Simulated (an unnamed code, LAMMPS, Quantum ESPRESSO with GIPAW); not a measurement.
# 27Al and 17O NMR of a model of aluminate glass

Wanted: shifts and quadrupolar couplings for each kind of site, and the spectra that follow. The system is an aluminate glass of 26 atoms, Al8Ba3O15.

## Step 1: Making the glass

A disordered network takes many picoseconds of dynamics to form, which is cheap only with a classical potential.

4 Al2O3 and 3 BaO are placed at random in a cube, melted at 3000 K and cooled at 20 K/ps under a pair potential with partial charges, then annealed from 600 K and put through a short minimisation. The parameters are a working set for making starting structures, not a validated force field for this composition.

glass.data

```
glass

26 atoms
3 atom types

0 7.2048 xlo xhi
0 7.2048 ylo yhi
0 7.2048 zlo zhi

Masses

1 26.982 # Al
2 137.327 # Ba
3 15.999 # O

Atoms # charge

1 1 1.8000 0.7792 2.2812 6.3049
2 1 1.8000 0.8323 0.5207 3.5590
3 1 1.8000 1.6977 2.8702 3.3613
4 1 1.8000 3.1587 4.4126 4.2602
5 1 1.8000 4.1496 0.5308 0.2000
6 1 1.8000 6.2129 3.8301 4.6017
7 1 1.8000 5.5174 5.2888 6.1697
8 1 1.8000 6.6313 2.6586 2.0724
9 2 1.2000 3.7374 1.9476 4.9537
10 2 1.2000 1.1964 6.6576 6.3245
11 2 1.2000 5.0202 6.1917 3.6493
12 3 -1.2000 2.0355 4.7052 7.0220
13 3 -1.2000 5.8206 6.8026 1.0934
14 3 -1.2000 1.4711 4.6727 2.5199
15 3 -1.2000 2.3349 2.0657 1.9056
16 3 -1.2000 5.9021 0.5364 3.3925
17 3 -1.2000 5.1126 3.4349 0.4878
18 3 -1.2000 0.8023 3.9357 0.9303
19 3 -1.2000 2.0430 0.3949 5.0877
20 3 -1.2000 0.1201 4.9519 6.8711
21 3 -1.2000 4.9678 3.5815 2.6689
22 3 -1.2000 5.7933 2.3136 5.6278
23 3 -1.2000 3.0463 5.6346 2.6824
24 3 -1.2000 2.3068 0.2273 0.2654
25 3 -1.2000 4.1372 0.0955 5.0753
26 3 -1.2000 1.2445 0.2253 1.7286
```

in.glass

```
units metal
atom_style charge
boundary p p p
read_data glass.data
pair_style hybrid/overlay coul/dsf 0.25 8.0 pedone 5.5
pair_coeff * * coul/dsf
pair_coeff 1 1 pedone 0 1 1 20 # Al-Al
pair_coeff 1 2 pedone 0 1 1 20 # Al-Ba
pair_coeff 1 3 pedone 0.361581 1.900442 2.164818 0.9 # Al-O
pair_coeff 2 2 pedone 0 1 1 20 # Ba-Ba
pair_coeff 2 3 pedone 0.065011 1.547596 3.39341 5 # Ba-O
pair_coeff 3 3 pedone 0.042395 1.379316 3.618701 22 # O-O
neigh_modify every 1 delay 0 check yes one 4000
minimize 1e-6 1e-6 300 3000
reset_timestep 0
timestep 0.001
velocity all create 3000 310 mom yes rot yes
thermo_style custom step temp pe press vol density
thermo 5000
fix 1 all nvt temp 3000 3000 0.1
run 20000
unfix 1
timestep 0.002
thermo 5625
dump 1 all custom 13500 quench.dump id type xs ys zs
dump_modify 1 sort id
fix 2 all nvt temp 3000 300 0.1
run 67500
unfix 2
undump 1
thermo 2500
fix 3 all npt temp 600 300 0.1 iso 1.0 1.0 1.0
run 15000
unfix 3
fix 4 all box/relax iso 0.0
minimize 1e-10 1e-8 2000 20000
write_dump all custom final.dump id type xs ys zs modify sort id
```

On the command line:

```bash
$ lmp -in in.glass -log none -nocite
```

Numbers of over 12 decimals in the logs are rounded to 6 here.

What it wrote:

```text
LAMMPS
  orthogonal box = (0 0 0) to (7.2048 7.2048 7.2048)
  26 atoms
   Step          Temp          E_pair         E_mol          TotEng         Press
         0   0             -119.29622      0             -119.29622      509558.32
        68   0             -308.9735       0             -308.9735      -16323.368
Minimization stats:
  Stopping criterion = energy tolerance
  Energy initial, next-to-last, final =
     -119.296215655341  -308.973335087031  -308.973497914247
   Step          Temp          PotEng         Press          Volume        Density
         0   3000          -308.9735       11363.843      373.99499      3.8531323
      5000   4171.0188     -298.44633      21759.548      373.99499      3.8531323
     10000   3145.6296     -300.38811      29938.286      373.99499      3.8531323
     15000   3620.6602     -299.91978      60725.558      373.99499      3.8531323
     20000   2466.1584     -298.6693       6972.6752      373.99499      3.8531323
   Step          Temp          PotEng         Press          Volume        Density
     20000   2466.1584     -298.6693       6972.6752      373.99499      3.8531323
     22500   2721.5143     -300.21949     -9206.4971      373.99499      3.8531323
     28125   3051.6867     -300.9427       9339.5571      373.99499      3.8531323
     33750   3065.6611     -300.44585      5076.3799      373.99499      3.8531323
     39375   2388.4923     -302.31455      15206.371      373.99499      3.8531323
     45000   1962.7644     -301.54685      22557.333      373.99499      3.8531323
     50625   1564.3422     -305.49944     -26320.983      373.99499      3.8531323
     56250   1316.2117     -302.92822     -14195.319      373.99499      3.8531323
     61875   1428.7133     -304.74872      13161.107      373.99499      3.8531323
     67500   932.68975     -307.04535     -18015.563      373.99499      3.8531323
     73125   896.64397     -307.96254     -21979.961      373.99499      3.8531323
     78750   709.06002     -308.30867     -35298.346      373.99499      3.8531323
     84375   409.39881     -308.46739     -11035.242      373.99499      3.8531323
     87500   289.4988      -309.16993     -29205.922      373.99499      3.8531323
   Step          Temp          PotEng         Press          Volume        Density
     87500   289.4988      -309.16993     -29205.922      373.99499      3.8531323
     90000   683.00373     -308.94976     -14262.13       360.39396      3.9985471
     92500   445.86645     -308.3591      -4677.3975      368.37264      3.9119415
     95000   441.53016     -308.69459      15054.259      356.89513      4.0377469
     97500   366.17966     -309.35387      13580.28       352.67969      4.0860085
    100000   313.95808     -309.23051     -1820.8104      359.99559      4.0029718
    102500   227.45327     -309.52441     -17470.816      358.17547      4.0233136
WARNING: Energy due to 1 extra global DOFs will be included in minimizer energies
   Step          Temp          PotEng         Press          Volume        Density
    102500   227.45327     -309.52441     -17470.816      358.17547      4.0233136
    102602   227.45327     -310.36332      4468.2143      352.71577      4.0855905
Minimization stats:
  Stopping criterion = energy tolerance
  Energy initial, next-to-last, final =
     -309.524409109853  -310.363317818587  -310.363317840083
```

## Step 2: Relaxation by DFT

Shieldings move by ppm for hundredths of an ångström, so the atoms must first be relaxed by DFT. Cell and atoms are free.

This step: DFT, PBE, plane waves, PAW, scalar-relativistic, relaxation; PAW set soft_1 (unnamed code).

input.yaml

```yaml
crystal:
  lattice:
    - [7.0654792623, 0.0, 0.0]
    - [0.0, 7.0654792623, 0.0]
    - [0.0, 0.0, 7.0654792623]
  atoms:
    - { symbol: Al, position: [0.61456, 0.933231, 0.677252] }
    - { symbol: Al, position: [0.368421, 0.407099, 0.131291] }
    - { symbol: Al, position: [0.018852, 0.605559, 0.326931] }
    - { symbol: Al, position: [0.296737, 0.960147, 0.414169] }
    - { symbol: Al, position: [0.964109, 0.191966, 0.532489] }
    - { symbol: Al, position: [0.286737, 0.234142, 0.772814] }
    - { symbol: Al, position: [0.635683, 0.773751, 0.127419] }
    - { symbol: Al, position: [0.384395, 0.569329, 0.531412] }
    - { symbol: Ba, position: [0.858513, 0.543937, 0.801428] }
    - { symbol: Ba, position: [0.756058, 0.184785, 0.173784] }
    - { symbol: Ba, position: [0.195459, 0.840679, 0.935837] }
    - { symbol: O, position: [0.273277, 0.468556, 0.719484] }
    - { symbol: O, position: [0.457221, 0.891448, 0.245514] }
    - { symbol: O, position: [0.568399, 0.707501, 0.591158] }
    - { symbol: O, position: [0.383752, 0.042907, 0.638005] }
    - { symbol: O, position: [0.757663, 0.072727, 0.550898] }
    - { symbol: O, position: [0.926166, 0.420564, 0.455216] }
    - { symbol: O, position: [0.6897, 0.893072, 0.907982] }
    - { symbol: O, position: [0.110494, 0.095832, 0.362307] }
    - { symbol: O, position: [0.191997, 0.728863, 0.462173] }
    - { symbol: O, position: [0.391892, 0.215119, 0.984702] }
    - { symbol: O, position: [0.423623, 0.395575, 0.36684] }
    - { symbol: O, position: [0.546103, 0.559308, 0.05108] }
    - { symbol: O, position: [0.050137, 0.171195, 0.76496] }
    - { symbol: O, position: [0.852386, 0.748629, 0.225087] }
    - { symbol: O, position: [0.143635, 0.512167, 0.13158] }
  symmetry: { detect: false }
kpoints:
  mp_grid: { grid: [2, 2, 2] }
scf:
  occupations: { method: fermi_dirac, width: 0.05 }
hamiltonian:
  xc: pbe
  pseudopotentials: { kind: paw, paw: { folder: soft_1 } }
output:
  forces: true
  stress: true
relax:
  f_tol: 0.04
  max_steps: 160
  escape_saddle: false
  cell: { stress_tol: 0.4, fix: [] }
```

On the command line:

```bash
$ dft run input.yaml --threads 4 --pin off --max-ram 14336MiB --backend cpu --events-out ev --progress --plain --runs-dir out
```

What it wrote:

```text
Engine: dft, aarch64-unknown-linux-gnu
Pseudopotentials: kind: paw
Pseudopotential: Al, paw, valence charge 3, recommended cutoff 420 eV (normal), soft_1/Al.paw
Pseudopotential: Ba, paw, valence charge 10, recommended cutoff 420 eV (normal), soft_1/Ba.paw
Pseudopotential: O, paw, valence charge 6, recommended cutoff 420 eV (normal), soft_1/O.paw
Functional definition: PBE
  parameter kappa = 0.804
  parameter beta = 0.066725
  exchange = pbe_x(kappa = kappa, mu = beta*pi^2/3)
  correlation = pbe_c(beta = beta)
Crystal: 26 atoms, lattice volume = 352.716 Å³
Basis set: ecut = 420 eV, 6931 PW (Γ), exchange–correlation on 96×96×96 points (8 copies of the dense FFT grid, shifted against one another)
Bands: 98, of which v1, the nominal top of the filled ones, is band 72 counted from 1 (71 counted from 0)
Symmetry: 1 space group operations
k-points: 8
Non-local potential: Al, projectors of the file, l = 0: 2, l = 1: 2, l = 2: 1
Non-local potential: Ba, projectors of the file, l = 0: 3, l = 1: 2, l = 2: 2, l = 3: 2
Non-local potential: O, projectors of the file, l = 0: 2, l = 1: 2, l = 2: 1
PAW form: soft (Blöchl's): semilocal exchange-correlation on the pseudo side does not see the compensation charge
PAW one-centre angular grid: Al, 110 points (default); XC on 64 Gauss nodes
PAW one-centre angular grid: Ba, 194 points (default); XC on 64 Gauss nodes
PAW one-centre angular grid: O, 110 points (default); XC on 64 Gauss nodes
Initial density: superposition of atomic densities (chi_scale 0.1, normalization cell, long waves kept (reshape's long-wave potential 0.29 eV rms))
Initial wavefunctions: pseudopotential atomic-orbital guess
Functional: x = pbe(κ = 0.804, μ = 0.219515), c = pbe(β = 0.066725)
SCF iter   1: F=—  HF=-30704.741127 eV  |F-HF|=—  |Δ(HF+E_count)|=         —  Δρ=7.48e-2  dr2=2.81e1  ethr=3.10e-3  ⟨swp⟩=10.5  Hψ=4521  notcnv=0  defer=104
preconditioner: auto → Resta (q_TF=auto, 2.350 Å⁻¹)  ε∞=4.3  [insulator: Δε(μ)=1.818 eV  Ē_g=12.706 eV  σ=0.050 eV  W_gap=1.00  n_scr=80 (ndim 8)  ℏωp=23.2 eV  f_vac=0.000  D(μ)=0.00/eV (n_scr^D=0)  ε∞_Penn≈4.3]
SCF iter   2: F=—  HF=-30698.345558 eV  |F-HF|=—  |Δ(HF+E_count)|=    6.40e0  Δρ=3.60e-2  dr2=7.21e0  ethr=3.10e-3  ⟨swp⟩=3.0  Hψ=1548  notcnv=0  defer=153
SCF iter   3: F=—  HF=-30696.579128 eV  |F-HF|=—  |Δ(HF+E_count)|=    1.77e0  Δρ=1.66e-2  dr2=1.65e0  ethr=3.10e-3  ⟨swp⟩=4.1  Hψ=1193  notcnv=0  defer=153
SCF iter   4: F=—  HF=-30696.231092 eV  |F-HF|=—  |Δ(HF+E_count)|=   3.48e-1  Δρ=4.38e-3  dr2=6.23e-2  ethr=1.15e-3  ⟨swp⟩=3.9  Hψ=1497  notcnv=0  defer=151
SCF iter   5: F=—  HF=-30696.263351 eV  |F-HF|=—  |Δ(HF+E_count)|=   3.23e-2  Δρ=2.92e-3  dr2=2.46e-2  ethr=4.32e-5  ⟨swp⟩=2.0  Hψ=1242  notcnv=0  defer=151
SCF iter   6: F=—  HF=-30696.261229 eV  |F-HF|=—  |Δ(HF+E_count)|=   2.12e-3  Δρ=6.18e-4  dr2=1.91e-3  ethr=1.71e-5  ⟨swp⟩=2.0  Hψ=1185  notcnv=0  defer=151
SCF iter   7: F=—  HF=-30696.262959 eV  |F-HF|=—  |Δ(HF+E_count)|=   1.73e-3  Δρ=2.48e-4  dr2=2.40e-4  ethr=1.32e-6  ⟨swp⟩=2.0  Hψ=1073  notcnv=0  defer=151
SCF iter   8: F=—  HF=-30696.263110 eV  |F-HF|=—  |Δ(HF+E_count)|=   1.51e-4  Δρ=1.76e-4  dr2=8.59e-5  ethr=1.66e-7  ⟨swp⟩=2.0  Hψ=1185  notcnv=0  defer=151
SCF iter   9: F=—  HF=-30696.263316 eV  |F-HF|=—  |Δ(HF+E_count)|=   2.06e-4  Δρ=3.15e-5  dr2=4.94e-6  ethr=5.96e-8  ⟨swp⟩=2.1  Hψ=1326  notcnv=0  defer=151
SCF iter  10: F=—  HF=-30696.263322 eV  |F-HF|=—  |Δ(HF+E_count)|=   5.90e-6  Δρ=1.53e-5  dr2=7.64e-7  ethr=3.43e-9  ⟨swp⟩=2.0  Hψ=1083  notcnv=0  defer=151
SCF iter  11: F=—  HF=-30696.263322 eV  |F-HF|=—  |Δ(HF+E_count)|=   2.89e-7  Δρ=1.29e-5  dr2=4.50e-7  ethr=5.31e-10  ⟨swp⟩=2.0  Hψ=1185  notcnv=0  defer=151
SCF iter  12: F=-30696.263322 eV  HF=-30696.263322 eV  |F-HF|=6.98e-9  |Δ(HF+E_count)|=   4.51e-8  Δρ=1.85e-6  dr2=1.34e-8  ethr=6.94e-11  ⟨swp⟩=2.0  Hψ=2577  notcnv=0
[...]
SCF converged after 4 iterations
Free energy (F): -30699.130176 eV
Harris-Foulkes:  -30699.130176 eV  (|F-HF|=5.68e-9)
Internal energy: -30699.130176 eV  (E = F + TS)
E sigma→0 (E₀):  -30699.130176 eV
Fermi energy:    6.660326 eV
--- Per-component energies (eV) ---
  E_band       = -340.527082
  E_kinetic    = 3236.707882
  E_local      = -7708.920445  (includes V_loc(G=0)·N_el)
  E_nonlocal   = 1143.736960
  E_hartree    = 2904.198517
  E_xc         = -1987.001469
  E_vxc        = -2009.549686  (∫ρ·V_xc dr)
  E_paw        = -21788.582559  (= ΣΔE_a)
  E_vpaw       = -810.907415  (= ΣTr[D̂ρ^β])
  E_aug_tail   = 0.011680  (compensation charges beyond the density's cutoff)
  E_ewald      = -6499.280743
  E_smearing   = -0.000000  (= −TS)
  E_closure    = 0.000000  (closes the sum)
  Σ components = -30699.130176   (vs F -30699.130176, Δ=0.00e0)
--- Forces (eV/Å), atoms counted from 1 ---
  atom   1  Al    -0.01024108     0.01608081     0.00219120
  atom   2  Al    -0.00640537    -0.00231029     0.00384267
  atom   3  Al     0.00255543     0.00870736     0.00244271
  atom   4  Al     0.00609561     0.01491478     0.00524855
  atom   5  Al     0.00279585    -0.00816084    -0.00122299
  atom   6  Al    -0.00060814    -0.00692450     0.00104122
  atom   7  Al    -0.00333610     0.00367426     0.00899565
  atom   8  Al    -0.00401215    -0.00778698     0.00587943
  atom   9  Ba     0.00341939     0.00016415    -0.00046551
  atom  10  Ba     0.00349208    -0.00002476     0.00112121
  atom  11  Ba    -0.00737025     0.00219429     0.00595117
  atom  12  O      0.00186607     0.00685766    -0.00011515
  atom  13  O      0.00279431    -0.00741229    -0.01022923
  atom  14  O     -0.00233087    -0.00553977    -0.00413048
[...]
atom  22  O      0.00791086     0.00106874    -0.00603621
  atom  23  O     -0.00621814     0.00044197    -0.00600172
  atom  24  O     -0.00126847     0.00044294    -0.00560774
  atom  25  O     -0.00121223    -0.00170419    -0.00090777
  atom  26  O      0.00284486    -0.00003365     0.00136463
  max |Σ_I F_I| component: 2.39e-5 eV/Å
--- Stress (GPa, compression-positive) ---
        0.010360       0.003756       0.012608
        0.003774       0.060107      -0.009489
        0.012619      -0.009490       0.017105
  P = ⅓ Tr σ = 0.0292 GPa (0.292 kbar)
--- Relaxed structure (31 steps of the walk, 26 accepted, 2 SCFs on fresh bases) ---
  F+E_penalty+E_count = -30699.13017616 eV   max|allowed force component| = 1.608e-2 eV/Å   (the final SCF, on the basis selected at the relaxed cell)
  cell:  # Å, volume = 385.6350 Å³
    - [6.866246, -0.203586, 0.052170]
    - [-0.203586, 7.755542, -0.047637]
    - [0.052170, -0.047637, 7.248085]
  atoms:
    - { symbol: Al, position: [0.630369, 0.930110, 0.709608] }
    - { symbol: Al, position: [0.341396, 0.468527, 0.076039] }
    - { symbol: Al, position: [0.016192, 0.573303, 0.296876] }
    - { symbol: Al, position: [0.313076, 0.882182, 0.472565] }
    - { symbol: Al, position: [0.996341, 0.181348, 0.506723] }
    - { symbol: Al, position: [0.334811, 0.231555, 0.757589] }
    - { symbol: Al, position: [0.638682, 0.768438, 0.127582] }
    - { symbol: Al, position: [0.391632, 0.552611, 0.525479] }
    - { symbol: Ba, position: [0.836321, 0.515996, 0.767562] }
    - { symbol: Ba, position: [0.585452, 0.201904, 0.290677] }
    - { symbol: Ba, position: [0.116737, 0.940068, 1.049929] }
    - { symbol: O, position: [0.491198, 0.385426, 0.649364] }
    - { symbol: O, position: [0.448139, 0.872741, 0.251499] }
    - { symbol: O, position: [0.533710, 0.740617, 0.589382] }
    - { symbol: O, position: [0.386110, 0.013848, 0.689716] }
    - { symbol: O, position: [0.776431, 0.066664, 0.569094] }
    - { symbol: O, position: [0.923846, 0.367529, 0.379387] }
    - { symbol: O, position: [0.725013, 0.903290, 0.933343] }
    - { symbol: O, position: [0.158729, 0.045732, 0.391857] }
    - { symbol: O, position: [0.165906, 0.674460, 0.497729] }
    - { symbol: O, position: [0.352446, 0.249243, 0.998295] }
    - { symbol: O, position: [0.365690, 0.448551, 0.314526] }
    - { symbol: O, position: [0.558311, 0.579340, 0.00696478] }
    - { symbol: O, position: [0.091962, 0.270633, 0.712801] }
    - { symbol: O, position: [0.848170, 0.731950, 0.254407] }
    - { symbol: O, position: [0.119300, 0.572023, 0.062818] }
```

Elapsed: 1.9 min, on 4 threads of Arm Neoverse V2, shared host; peak memory 1.2 GiB; 7.4 min of CPU time.

The steps of the relaxation (22 of 33):

| step | energy less that of the first step (eV) | largest force component (eV/Å) | pressure (GPa) | volume (Å³) |
| --- | --- | --- | --- | --- |
| 1 | 0.0000 | 1.5737 | 9.46 | 352.72 |
| 3 | -1.7231 | 0.7424 | 0.56 | 372.57 |
| 4 | -1.9747 | 0.2308 | -0.05 | 375.61 |
| 6 | -2.2107 | 0.2746 | -0.21 | 378.37 |
| 7 | -2.3229 | 0.2572 | 0.00 | 378.99 |
| 9 | -2.4609 | 0.1668 | 0.05 | 380.08 |
| 10 | -2.5086 | 0.2820 | 0.01 | 382.22 |
| 12 | -2.5298 | 0.7491 | 0.13 | 386.50 |
| 13 | -2.6109 | 0.1292 | 0.00 | 385.61 |
| 15 | -2.6334 | 0.0878 | -0.06 | 386.11 |
| 16 | -2.6540 | 0.1187 | -0.06 | 385.25 |
| 18 | -2.6622 | 0.0344 | 0.00 | 385.12 |
| 19 | -2.6646 | 0.0750 | -0.08 | 384.60 |
| 21 | -2.6676 | 0.0739 | 0.01 | 384.21 |
| 22 | -2.6690 | 0.0750 | 0.03 | 383.94 |
| 24 | -2.6627 | 0.2108 | -0.13 | 381.03 |
| 25 | -2.6805 | 0.0282 | -0.03 | 382.73 |
| 27 | -2.6821 | 0.0353 | 0.05 | 382.50 |
| 28 | -2.6816 | 0.0435 | -0.06 | 382.65 |
| 30* | -2.8482 | 0.0248 | 0.65 | 382.62 |
| 31 | -2.8588 | 0.0261 | 0.30 | 384.14 |
| 33* | -2.8669 | 0.0161 | 0.03 | 385.64 |

Relaxation steps marked * repeat the geometry before them on a plane-wave basis chosen anew for their cell, so energy and pressure can jump there. Other such steps can lie between the rows shown. Relaxation steps 12, 17, 24, 26, 28 were tried and not accepted.

| cell as run | before | after | change |
| --- | --- | --- | --- |
| a (Å) | 7.065 | 6.869 | -2.8 % |
| b (Å) | 7.065 | 7.758 | +9.8 % |
| c (Å) | 7.065 | 7.248 | +2.6 % |
| α (°) | 90.00 | 90.74 | +0.8 % |
| β (°) | 90.00 | 89.14 | -1.0 % |
| γ (°) | 90.00 | 93.20 | +3.6 % |
| volume (Å³/atom) | 13.57 | 14.83 | +9.3 % |

The atoms that moved most (Å, as changes of fractional coordinates times the final cell):

| atom | dx | dy | dz | length |
| --- | --- | --- | --- | --- |
| O12 | 1.510 | -0.686 | -0.493 | 1.730 |
| Ba10 | -1.169 | 0.162 | 0.838 | 1.447 |
| Ba11 | -0.555 | 0.781 | 0.818 | 1.260 |
| O24 | 0.264 | 0.765 | -0.381 | 0.895 |
| Al4 | 0.131 | -0.611 | 0.428 | 0.757 |
| O26 | -0.183 | 0.472 | -0.503 | 0.714 |
| O22 | -0.411 | 0.425 | -0.385 | 0.706 |
| O17 | -0.009 | -0.407 | -0.547 | 0.682 |

Final coordinates:

```xyz
26
Lattice="6.8662 -0.2036 0.0522 -0.2036 7.7555 -0.0476 0.0522 -0.0476 7.2481" Properties=species:S:1:pos:R:3 pbc="T T T"
Al    4.1759    7.0514    5.1319
Al    2.2527    3.5606    0.5466
Al    0.0099    4.4288    2.1253
Al    1.9947    6.7555    3.3995
Al    6.8306    1.1795    3.7161
Al    2.2913    1.6916    5.4975
Al    4.2356    5.8235    0.9214
Al    2.6040    4.1810    3.8028
Ba    5.6774    3.7950    5.5824
Ba    3.9939    1.4328    2.1278
Ba    0.6649    7.2170    7.5713
O     3.3281    2.8583    4.7139
O     2.9125    6.6654    1.8047
O     3.5446    5.6072    4.2645
O     2.6843   -0.0041    5.0186
O     5.3473    0.3318    4.1622
O     6.2883    2.6442    2.7805
O     4.8429    6.8134    6.7597
O     1.1010    0.3037    2.8463
O     1.0278    5.1733    3.5841
O     2.4213    1.8137    7.2422
O     2.4360    3.3893    2.2774
O     3.7159    4.3791    0.0520
O     0.6135    2.0462    5.1583
O     5.6880    5.4919    1.8533
O     0.7060    4.4091    0.4343
```

(Continued in part 2 of 3.)

[Banner, clock, file and message-heading lines were taken out of the pw.x and gipaw.x logs.]

[Logs are printed without paths, hosts, clocks, repeated set-up lines and the standing remarks that a program may print on its own settings, such as how far it seeks lower states.]

[Hosts, paths, dates, database ids (printed as entryN), source tags and the programs' standing remarks are cut or masked in the printed files.]

[Where a shifted k mesh is named, it is that of the shielding runs; field gradients and relaxations by the unnamed code can have run on the unshifted mesh.]

[This study's Quantum ESPRESSO runs used a patched development version (8.0dev).]
